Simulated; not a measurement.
Two G0W0 runs on AlGaP2 (zincblende [001] superlattice) (P-4m2).

The structure was built from a prototype and need not be the compound's stable phase.

Symmetry: P-4m2, No. 115, tetragonal system. The conventional cell has a = 3.832 Å, b = 3.832 Å, c = 5.405 Å, α = 90.00°, β = 90.00°, γ = 90.00°. Nearest to Ga lie 4 P at 2.34 Å. Nearest to P lie 2 Ga at 2.34 Å and 2 Al at 2.35 Å. Al has 4 P at 2.35 Å nearest. It derives from GaP. Farther neighbours are not listed.

```xyz
4
Lattice="3.8318 0.0000 0.0000 0.0000 3.8318 0.0000 0.0000 0.0000 5.4048" Properties=species:S:1:pos:R:3 pbc="T T T"
Ga    0.0000    0.0000    0.6755
P     1.9159    0.0000    2.0227
Al    1.9159    1.9159    3.3780
P     0.0000    1.9159    4.7332
```

The structure was relaxed with LDA. The runs that relaxed it are not among those shown. PAW set soft_2, made with PBE.

The first (start LDA, 4×4×4 mesh, 236 empty bands, screening to 120 eV; 1 × NVIDIA H100 80GB HBM3 (shared by 6 runs) with 3 threads of AMD EPYC 7R13 (Zen 3), shared host) gave, on its mesh: starting gap 1.42 eV, G0W0 gap 2.10 eV, RPA ε∞ (mean) 11.39, 20 s.

The second gave: starting gap 1.42 eV, G0W0 gap 1.85 eV, RPA ε∞ (mean) 11.60, 11 s.

What was changed in the input? Choose among start, files, mesh, bands and cutoff, frequency model or another key.

Changed: empty bands from 236 to 59 and screening cutoff (eV) from 120.0 to 48. The starting gap stayed, which rules out the functional and points to the GW step. Other changes could give like numbers; this is the one that was made.

Limits: not at the basis limit; no spin-orbit coupling; coarse k mesh.

[Paths, hosts, dates, memory and timing lines, banners, echoed tables and standing remarks are left out of the program output.]

[Logs are printed without paths, hosts, clocks, repeated set-up lines and the standing remarks that a program may print on its own settings, such as how far it seeks lower states.]

[Runs of the session that timed out or met a known fault of the program may be left out.]

[Cells called generated may have been cut or substituted from an entry of the Crystallography Open Database or the Materials Project.]

[Hosts, paths, dates, database ids (printed as entryN), source tags and the programs' standing remarks are cut or masked in the printed files.]
